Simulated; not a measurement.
# CaH2S2 (built on the sites of a database entry of CaH2O2): cost and accuracy of phonon frequencies

Wanted: the same phonon run on CaH2S2 (built on the sites of a database entry of CaH2O2) at several levels of theory.

Program: an electronic-structure code. Level of theory: DFT PBEsol, scalar-relativistic, plane waves, PAW, in the first sound run; inputs show where later runs differ. Results are calculated unless marked as measured.

The structure was built from a prototype and need not be the compound's stable phase.

### Step 1. Set-up

The structure is trigonal, space group P-3m1 (No. 164). The conventional cell has a = 3.838 Å, b = 3.838 Å, c = 5.252 Å, α = 90.00°, β = 90.00°, γ = 120.00°. Nearest to Ca lie 6 S at 2.53 Å. H has 1 S at 1.02 Å nearest. Nearest to S lie 1 H at 1.02 Å and 3 Ca at 2.53 Å. Farther neighbours and most contacts between anions are not listed.

### Step 2. Rough relaxation

A rough relaxation comes first, because large forces or stress need no tight tolerances yet.

input.yaml reads:

```yaml
crystal:
  lattice:
    - [3.83794, 0.0, 0.0]
    - [-1.91897, 3.32375, 0.0]
    - [0.0, 0.0, 5.25163]
  atoms:
    - { symbol: Ca, position: [0.0, 0.0, 0.0] }
    - { symbol: H, position: [0.3333333333, 0.6666666667, 0.5715] }
    - { symbol: H, position: [0.6666666667, 0.3333333333, 0.4285] }
    - { symbol: S, position: [0.3333333333, 0.6666666667, 0.7659] }
    - { symbol: S, position: [0.6666666667, 0.3333333333, 0.2341] }
kpoints:
  mp_grid: { grid: [6, 6, 4] }
hamiltonian:
  xc: pbesol
scf:
  occupations: { method: gaussian, width: 0.1 }
output:
  forces: true
  stress: true
  eigenvalues: true
relax:
  adjacent_minimum: "off"
  f_tol: 0.05
  max_steps: 80
  cell: { stress_tol: 0.5 }
```

The run is started by

```console
$ dft run input.yaml --threads 8 --pin off --max-ram 14336MiB --backend cpu --events-out ev --progress --plain --runs-dir out
```

Numbers of over 12 decimals in the logs are rounded to 6 here.

What it wrote:

```text
The last accepted step is kept in <dir> (removed where the run ends without a failure and the disk answers)
Engine: dft, aarch64-unknown-linux-gnu
Pseudopotentials: kind: paw
Pseudopotential: Ca, paw, valence charge 10, recommended cutoff 420 eV (normal), Ca.paw
Pseudopotential: H, paw, valence charge 1, recommended cutoff 420 eV (normal), H.paw
[...]
cell:  # Å, volume = 92.6053 Å³
    - [4.309393, 0, 0.0]
    - [-2.154697, 3.732044, 0]
    - [0.0, 0, 5.758016]
  atoms:
    - { symbol: Ca, position: [0, 0, 7.927703098551e-19] }
    - { symbol: H, position: [0.333333, 0.666667, 0.535565] }
    - { symbol: H, position: [0.666667, 0.333333, 0.464435] }
    - { symbol: S, position: [0.333333, 0.666667, 0.771583] }
    - { symbol: S, position: [0.666667, 0.333333, 0.228417] }
[key lines of the parts left out:]
SCF converged after 5 iterations
Free energy (F): -3599.402039 eV
Fermi energy:    4.370572 eV
P = ⅓ Tr σ = 0.2340 GPa (2.340 kbar)
```

Run time: 2.9 s. Hardware: 8 threads of Arm Neoverse V2, shared host; peak memory 0.41 GiB; 17 s of CPU time.

The steps of the relaxation:

```csv
step,energy less that of the first step (eV),largest force component (eV/Å),pressure (GPa),volume (Å³)
1,0.0000,20.8500,54.41,66.99
2,-5.0594,6.6152,19.53,76.46
3,-6.1082,2.6131,7.16,85.44
4,-6.3692,0.6355,1.73,91.57
5,-6.3880,0.0433,-0.32,93.86
6,-6.3896,0.0561,-0.03,92.78
7,-6.3898,0.0151,0.05,92.61
8*,-6.4136,0.0278,0.23,92.61
```

Relaxation steps marked * repeat the geometry before them on a plane-wave basis chosen anew for their cell, so energy and pressure can jump there.

Forces are held to the 12 operations that the run works with; a distortion that breaks them can't arise in this run.

```csv
cell as run,before,after,change
a (Å),3.838,4.309,+12.3 %
b (Å),3.838,4.309,+12.3 %
c (Å),5.252,5.758,+9.6 %
volume (Å³/atom),13.40,18.52,+38.2 %
```

The atoms that moved most (Å, as changes of fractional coordinates times the final cell):

```csv
atom,dx,dy,dz,length
H3,0.000,0.000,0.207,0.207
H2,0.000,0.000,-0.207,0.207
S4,0.000,0.000,0.033,0.033
S5,0.000,0.000,-0.033,0.033
```

A gap read on the k-mesh alone can miss the band edges.

Numbers from this step:

```yaml
pressure: 0.2340 GPa
gap_on_the_k_mesh: 3.188 eV
volume_per_atom: 18.52 Å³
direct_gap_on_mesh: 3.692 eV
```

In this step the volume went from 13.40 to 18.52 Å³/atom.

### Step 3. Relaxation

Harmonic phonons are second derivatives at a point where the forces vanish, and they are wanted at zero stress, so atoms and cell are relaxed first.

input.yaml reads:

```yaml
crystal:
  lattice:
    - [4.3093934003, 0.0, 0.0]
    - [-2.1546967001, 3.7320441596, 0.0]
    - [0.0, 0.0, 5.7580158207]
  atoms:
    - { symbol: Ca, position: [0.0, 0.0, 0.0] }
    - { symbol: H, position: [0.3333333333, 0.6666666667, 0.5355647611] }
    - { symbol: H, position: [0.6666666667, 0.3333333333, 0.4644352389] }
    - { symbol: S, position: [0.3333333333, 0.6666666667, 0.7715826702] }
    - { symbol: S, position: [0.6666666667, 0.3333333333, 0.2284173298] }
kpoints:
  mp_grid: { grid: [6, 6, 4] }
hamiltonian:
  xc: pbesol
scf:
  occupations: { method: gaussian, width: 0.02 }
output:
  forces: true
  stress: true
  eigenvalues: true
  write_density: true
  write_potential: true
  elf: true
  volumetric_format: npy
relax:
  adjacent_minimum: "off"
  f_tol: 0.005
  max_steps: 80
  cell: { stress_tol: 0.05 }
```

What it wrote:

```text
[...]
Crystal: 5 atoms, lattice volume = 92.605 Å³
Basis set: ecut = 420 eV, 1813 PW (Γ), exchange–correlation on 60×60×80 points (8 copies of the dense FFT grid, shifted against one another)
Bands: 17, of which v1, the nominal top of the filled ones, is band 12 counted from 1 (11 counted from 0)
Symmetry: 12 space group operations
[...]
k-points: 24 of 144
[...]
SCF iter   1: F=—  HF=-3599.407612 eV  |F-HF|=—  |Δ(HF+E_count)|=         —  Δρ=4.74e-3  dr2=2.40e-2  ethr=1.77e-3  ⟨swp⟩=8.5  Hψ=2847  notcnv=0
[...]
SCF iter   6: F=-3599.402039 eV  HF=-3599.402038 eV  |F-HF|=2.28e-7  |Δ(HF+E_count)|=   2.86e-6  Δρ=7.51e-6  dr2=6.51e-8  ethr=4.17e-10  ⟨swp⟩=11.2  Hψ=3129  notcnv=0
SCF 1 converged in 6 iterations: F = -3599.402039 eV  dr2 = 6.51e-8
[...]
relax step   1: F+E_penalty+E_count = -3599.40203851 eV  Δ(F+E_penalty+E_count) = +0.000e0 eV  max|allowed force component| = 2.772e-2 eV/Å  Δτ_max = 0.0000 Å  P = +0.234 GPa  Ω = 92.605 Å³  (6 SCF iters, dr2 threshold 1.00e-7 eV, accepted)
Crystal: 5 atoms, lattice volume = 93.678 Å³
Basis set: ecut = 420 eV, 1825 PW (Γ), exchange–correlation on 60×60×80 points (8 copies of the dense FFT grid, shifted against one another)
[...]
SCF iter   5: F=-3599.402354 eV  HF=-3599.402354 eV  |F-HF|=8.77e-8  |Δ(HF+E_count)|=   8.90e-7  Δρ=9.16e-6  dr2=1.06e-7  ethr=8.42e-10  ⟨swp⟩=11.2  Hψ=3014  notcnv=0
SCF 2 converged in 5 iterations: F = -3599.402354 eV  dr2 = 1.06e-7
relax step   2: F+E_penalty+E_count = -3599.40235408 eV  Δ(F+E_penalty+E_count) = -3.156e-4 eV  max|allowed force component| = 1.376e-2 eV/Å  Δτ_max = 0.0077 Å  P = -0.095 GPa  Ω = 93.678 Å³  energy of the carried Pulay correction = -2.759e-4 eV  (5 SCF iters, dr2 threshold 2.02e-7 eV, accepted)
Crystal: 5 atoms, lattice volume = 93.870 Å³
[...]
SCF iter   5: F=-3599.402168 eV  HF=-3599.402168 eV  |F-HF|=1.82e-9  |Δ(HF+E_count)|=   2.79e-7  Δρ=3.50e-6  dr2=2.20e-8  ethr=1.03e-10  ⟨swp⟩=9.9  Hψ=2805  notcnv=0
SCF 3 converged in 5 iterations: F = -3599.402168 eV  dr2 = 2.20e-8
relax step   3: F+E_penalty+E_count = -3599.40216825 eV  Δ(F+E_penalty+E_count) = +1.858e-4 eV  max|allowed force component| = 3.175e-2 eV/Å  Δτ_max = 0.0131 Å  P = +0.027 GPa  Ω = 93.870 Å³  energy of the carried Pulay correction = -3.249e-4 eV  (5 SCF iters, dr2 threshold 2.47e-8 eV, rejected (line search))
[...]
relax step   4: F+E_penalty+E_count = -3599.40248062 eV  Δ(F+E_penalty+E_count) = -1.265e-4 eV  max|allowed force component| = 2.484e-3 eV/Å  Δτ_max = 0.0044 Å  P = -0.003 GPa  Ω = 93.611 Å³  energy of the carried Pulay correction = -2.587e-4 eV  (7 SCF iters, accepted)
[...]
SCF iter   1: F=—  HF=-3599.402681 eV  |F-HF|=—  |Δ(HF+E_count)|=         —  Δρ=4.89e-5  dr2=6.92e-8  ethr=5.56e-7  ⟨swp⟩=3.0  Hψ=3960  notcnv=0
eigensolver tolerance schedule: the retry pair's looser diagonalisation over-reported the residual by 1928.52 of it (diagonalisation noise at 0.53 of the residual, at the tolerance the schedule requests for it); recorded, not acted on — ethr = c·dr2/N_el stays at c = 1.0e-1
[...]
SCF iter   2: F=—  HF=-3599.402721 eV  |F-HF|=—  |Δ(HF+E_count)|=   3.97e-5  Δρ=2.48e-5  dr2=1.71e-8  ethr=2.88e-10  ⟨swp⟩=2.3  Hψ=687  notcnv=0
[...]
SCF iter   4: F=-3599.402735 eV  HF=-3599.402735 eV  |F-HF|=4.77e-11  |Δ(HF+E_count)|=   1.43e-8  Δρ=1.84e-7  dr2=1.40e-11  ethr=1.00e-12  ⟨swp⟩=7.0  Hψ=2003  notcnv=0
SCF 5 converged in 4 iterations: F = -3599.402735 eV  dr2 = 1.40e-11
relax step   5: F+E_penalty+E_count = -3599.40273526 eV  Δ(F+E_penalty+E_count) = -2.546e-4 eV  max|allowed force component| = 2.667e-3 eV/Å  Δτ_max = 0.0000 Å  P = -0.001 GPa  Ω = 93.611 Å³  stress off target by 1.70e-3 GPa  SCF on the basis re-selected at this cell (its energy is not comparable with the rows above)  (4 SCF iters)
[...]
SCF converged after 4 iterations
Free energy (F): -3599.402735 eV
[...]
Internal energy: -3599.402735 eV  (E = F + TS)
E sigma→0 (E₀):  -3599.402735 eV
Fermi energy:    4.293091 eV
[...]
--- Forces (eV/Å), atoms counted from 1 ---
  atom   1  Ca    -0.00000000     0.00000000     0.00000000
  atom   2  H     -0.00000000    -0.00000000     0.00255025
  atom   3  H      0.00000000     0.00000000    -0.00255025
  atom   4  S     -0.00000000     0.00000000    -0.00266722
  atom   5  S      0.00000000    -0.00000000     0.00266722
  max |Σ_I F_I| component: 3.61e-20 eV/Å
--- Stress (GPa, compression-positive) ---
       -0.001701      -0.000000      -0.000000
       -0.000000      -0.001701       0.000000
       -0.000000       0.000000       0.000313
  P = ⅓ Tr σ = -0.0010 GPa (-0.010 kbar)
--- Band table (eV; the first three rows and the last of 24) ---
  k-point 0: bands = [... 8 lower, 1.3889, 1.3889, 2.6834, 2.6834, 6.4030, 6.5220, 7.3108, 7.7022, ... 1 higher]
  k-point 1: bands = [... 8 lower, 1.4555, 1.4555, 2.5769, 2.5769, 6.3329, 7.0771, 7.6048, 7.6048, ... 1 higher]
  k-point 2: bands = [... 8 lower, 1.5357, 1.5357, 2.4579, 2.4579, 6.3974, 7.5125, 7.5125, 7.5909, ... 1 higher]
  k-point 23: bands = [... 8 lower, 0.9890, 1.5678, 1.5722, 1.5722, 7.5775, 7.5775, 8.0779, 8.8403, ... 1 higher]
--- Relaxed structure (4 steps of the walk, 3 accepted, 1 SCFs on fresh bases) ---
[...]
cell:  # Å, volume = 93.6109 Å³
    - [4.324505, -2.8968589507562742e-11, 5.832107228764077e-19]
    - [-2.162253, 3.745131, -1.16642144573929e-18]
    - [7.792596908961359e-19, -1.3497173769225461e-18, 5.779938]
  atoms:
    - { symbol: Ca, position: [0, 0, 0] }
    - { symbol: H, position: [0.333333, 0.666667, 0.537669] }
    - { symbol: H, position: [0.666667, 0.333333, 0.462331] }
    - { symbol: S, position: [0.333333, 0.666667, 0.772706] }
    - { symbol: S, position: [0.666667, 0.333333, 0.227294] }
```

The job ended after 2.1 s (8 threads; peak memory 0.42 GiB).

Step by step:

```csv
step,energy less that of the first step (eV),largest force component (eV/Å),pressure (GPa),volume (Å³)
1,0.0000,0.0277,0.23,92.61
2,-0.0003,0.0138,-0.10,93.68
3,-0.0001,0.0317,0.03,93.87
4,-0.0004,0.0025,0.00,93.61
5*,-0.0007,0.0027,0.00,93.61
```

Relaxation steps marked * repeat the geometry before them on a plane-wave basis chosen anew for their cell, so energy and pressure can jump there. Relaxation step 3 was tried and not accepted.

Forces are held to the 12 operations that the run works with; a distortion that breaks them can't arise in this run.

```csv
"conventional cell, symmetrised",before,after,change
a (Å),4.309,4.325,+0.4 %
b (Å),4.309,4.325,+0.4 %
c (Å),5.758,5.780,+0.4 %
volume (Å³/atom),18.52,18.72,+1.1 %
```

The atoms that moved most (Å, as changes of fractional coordinates times the final cell):

```csv
atom,dx,dy,dz,length
H3,0.000,0.000,-0.012,0.012
H2,0.000,0.000,0.012,0.012
S4,0.000,0.000,0.006,0.006
S5,0.000,0.000,-0.006,0.006
```

Final coordinates:

```cif
data_structure
_symmetry_space_group_name_H-M 'P 1'
_symmetry_Int_Tables_number 1
_cell_length_a 4.3245
_cell_length_b 4.3245
_cell_length_c 5.7799
_cell_angle_alpha 90.000
_cell_angle_beta 90.000
_cell_angle_gamma 120.000
_cell_volume 93.61
loop_
_atom_site_label
_atom_site_type_symbol
_atom_site_fract_x
_atom_site_fract_y
_atom_site_fract_z
_atom_site_occupancy
Ca1 Ca 0.00000 0.00000 0.00000 1
H2 H 0.33333 0.66667 0.53767 1
H3 H 0.66667 0.33333 0.46233 1
S4 S 0.33333 0.66667 0.77271 1
S5 S 0.66667 0.33333 0.22729 1
```

Numbers from this step:

| Item | Value |
| --- | --- |
| pressure | -0.001030 GPa |
| gap on the k-mesh | 3.219 eV |
| volume per atom | 18.72 Å³ |
| direct gap on mesh | 3.720 eV |

Electrostatic potential energy in the ac plane at fractional y = 0.333, with atoms of H and S within 0.2 Å of it. With pseudopotentials it is smooth inside the atoms' cores, unlike the true potential.

Values in eV, 18 rows by 14 columns, each cell a mean:
```
  4   3   2   2   3   5   6   7   7   7   7   7   6   5
  5   4   3   3   4   6   7   7   7   8   7   7   7   6
  6   5   4   4   5   6   7   8   8   8   8   8   7   7
  6   5   5   5   6   7   8   8   8   8   8   8   8   7
  7   6   5   6   7   7   8   8   8   8   8   8   8   8
  7   7   7   7   7   8   8   8   8   8   8   8   8   8
  8   8   7   7   8   8   8   7   7   6   7   7   8   8
  8   8   8   8   8   8   8   6   4   2   4   6   7   8
  8   8   8   8   8   8   7   4  -6 -22 -12   3   7   8
  8   8   8   8   8   8   7   3 -14 -33 -23   1   6   8
  8   8   8   8   8   8   6   2  -6 -20 -11   1   5   7
  8   8   8   8   8   7   4  -5 -18 -26 -22  -9   2   6
  7   8   8   8   8   6   1 -19 -32 -32 -33 -24  -3   5
  7   7   7   7   7   6  -1 -25 -31 -23 -28 -30  -7   4
  6   6   6   6   6   5   0 -21 -32 -29 -32 -26  -4   5
  5   4   4   4   5   5   3  -7 -21 -28 -25 -11   1   5
  4   3   2   3   4   5   5   2  -2  -6  -4   1   5   5
  4   2   1   2   3   5   6   6   5   4   4   5   6   5
```
Columns run along a (4.3 Å; values clipped at the 3rd and 97th percentile), rows up along c (5.8 Å). Atoms in or near the plane, at fractional coordinates: H at (0.67, 0.46), S at (0.67, 0.23).

ELF in the ac plane at fractional y = 0.333, with atoms of H and S within 0.2 Å of it. It is the smooth field of the valence electrons, not physical close to the nuclei.

Values in units of 1e-1, 18 rows by 14 columns, each cell a mean:
```
0.7 0.9 0.9 0.9 0.8 0.6 0.5 0.8 1.1 1.3 1.2 0.9 0.6 0.5
2.3 2.7 2.8 2.7 2.5 1.9 1.0 0.4 0.3 0.3 0.3 0.4 0.7 1.4
5.5 6.0 6.2 6.1 5.7 4.4 2.5 0.8 0.3 0.2 0.2 0.5 1.7 3.7
7.3 7.9 8.2 8.0 7.5 5.8 3.4 1.1 0.3 0.2 0.2 0.6 2.4 5.1
7.0 7.7 8.0 7.9 7.2 5.4 3.0 0.9 0.3 0.2 0.2 0.5 2.1 4.7
5.0 6.0 6.4 6.2 5.3 3.4 1.5 0.4 0.2 0.2 0.2 0.3 0.9 2.6
2.5 3.7 4.2 3.9 2.9 1.4 0.5 0.5 1.1 2.0 1.5 0.6 0.4 0.9
0.8 1.6 2.2 1.9 1.1 0.4 0.4 2.4 5.9 8.0 6.9 3.4 0.7 0.3
0.3 0.5 0.8 0.7 0.4 0.4 1.6 6.7 9.4 9.9 9.7 7.9 2.8 0.5
0.3 0.2 0.3 0.2 0.3 1.0 3.3 8.0 9.7 9.9 9.8 8.8 4.7 1.4
1.1 0.3 0.2 0.3 0.8 2.5 4.8 7.6 9.1 9.7 9.4 8.1 5.6 3.2
3.0 1.0 0.3 0.6 2.3 4.9 6.3 7.4 7.9 8.2 8.0 7.6 6.7 5.6
5.1 1.8 0.4 1.1 4.2 7.0 7.9 7.6 5.3 3.0 4.3 7.1 8.0 7.5
6.1 2.1 0.4 1.2 5.0 8.1 8.9 8.3 4.0 0.2 2.3 7.5 8.9 8.5
5.1 1.5 0.3 0.8 3.8 7.9 9.0 8.8 6.1 2.2 4.7 8.5 9.1 8.5
2.5 0.6 0.2 0.3 1.6 5.8 8.3 8.8 8.0 6.7 7.6 8.7 8.6 7.0
0.8 0.3 0.3 0.3 0.5 2.4 5.6 7.4 7.4 7.2 7.3 7.5 6.3 3.4
0.4 0.4 0.5 0.4 0.3 0.7 1.9 4.0 4.8 4.9 4.9 4.3 2.5 1.0
```
Columns run along a (4.3 Å), rows up along c (5.8 Å). Atoms in or near the plane, at fractional coordinates: H at (0.67, 0.46), S at (0.67, 0.23).

Valence density in the ac plane at fractional y = 0.333, with atoms of H and S within 0.2 Å of it. It is the smooth field of the valence electrons, not physical close to the nuclei.

Ten even steps from '_' (0.0 e/Å³) to '@' (1.4 e/Å³), each cell a mean:
```
____________________________
__......____________________
__........__________________
..........__________________
__........__________________
____________________________
____________________________
__________________..________
________________::==--..____
______________..++@@**::____
____________..::**@@##--..__
____________..==##%%##++::..
__________..::****++****--..
__________..--##++..==##==::
__________..--####==**##==::
__________..::==******++--..
____________..::------::..__
________________......______
```
Columns run along a (4.3 Å), rows up along c (5.8 Å). Atoms in or near the plane, at fractional coordinates: H at (0.67, 0.46), S at (0.67, 0.23).

In this step the volume went from 18.52 to 18.72 Å³/atom.

### Step 4. Relaxing to small forces for the phonons

Phonons need a cell at rest on their own settings, so the relaxation is repeated with tight tolerances on forces and stress on the k mesh and occupations of the first response run.

input.yaml reads:

```yaml
crystal:
  lattice:
    - [4.3245050122, 0.0, 0.0]
    - [-2.1622525061, 3.7451311994, 0.0]
    - [0.0, 0.0, 5.7799380548]
  atoms:
    - { symbol: Ca, position: [0.0, 0.0, 0.0] }
    - { symbol: H, position: [0.3333333333, 0.6666666667, 0.5376687364] }
    - { symbol: H, position: [0.6666666667, 0.3333333333, 0.4623312636] }
    - { symbol: S, position: [0.3333333333, 0.6666666667, 0.7727057322] }
    - { symbol: S, position: [0.6666666667, 0.3333333333, 0.2272942678] }
kpoints:
  mp_grid: { grid: [6, 6, 4] }
hamiltonian:
  xc: pbesol
scf:
  occupations: { method: fixed }
output:
  forces: true
  stress: true
  eigenvalues: true
relax:
  adjacent_minimum: "off"
  f_tol: 0.001
  max_steps: 60
  cell: { stress_tol: 0.01 }
```

What it wrote:

```text
[...]
Crystal: 5 atoms, lattice volume = 93.611 Å³
Basis set: ecut = 420 eV, 1825 PW (Γ), exchange–correlation on 60×60×80 points (8 copies of the dense FFT grid, shifted against one another)
Bands: 17, of which v1, the nominal top of the filled ones, is band 12 counted from 1 (11 counted from 0)
Symmetry: 12 space group operations
[...]
k-points: 24 of 144
[...]
cell:  # Å, volume = 93.6573 Å³
    - [4.323698, 0, 1.0920834753796127e-19]
    - [-2.161849, 3.744432, 0]
    - [1.4596294421031473e-19, 0, 5.784961]
  atoms:
    - { symbol: Ca, position: [0, 0, 0] }
    - { symbol: H, position: [0.333333, 0.666667, 0.537972] }
    - { symbol: H, position: [0.666667, 0.333333, 0.462028] }
    - { symbol: S, position: [0.333333, 0.666667, 0.772785] }
    - { symbol: S, position: [0.666667, 0.333333, 0.227215] }
[key lines of the parts left out:]
SCF converged after 5 iterations
Free energy (F): -3599.402737 eV
Fermi energy:    2.678851 eV
P = ⅓ Tr σ = 0.0006 GPa (0.006 kbar)
```

Run time: 2.1 s. Hardware: 8 threads; peak memory 0.42 GiB.

Little changed from the start: no atom moved by 0.005 Å and no cell edge by 0.1 %.

This step gave:

* pressure: 6.23e-4 GPa
* gap on the k-mesh: 3.222 eV
* volume per atom: 18.73 Å³
* direct gap on mesh: 3.724 eV

The largest force component left is 0.17 meV/Å and the pressure is 0.001 GPa, within the tolerances set. The cell now holds 18.73 Å³/atom.

[end of part 1 of 3]

[Logs are printed without paths, hosts, clocks, repeated set-up lines and the standing remarks that a program may print on its own settings, such as how far it seeks lower states.]

[Hosts, paths, dates, database ids (printed as entryN), source tags and the programs' standing remarks are cut or masked in the printed files.]
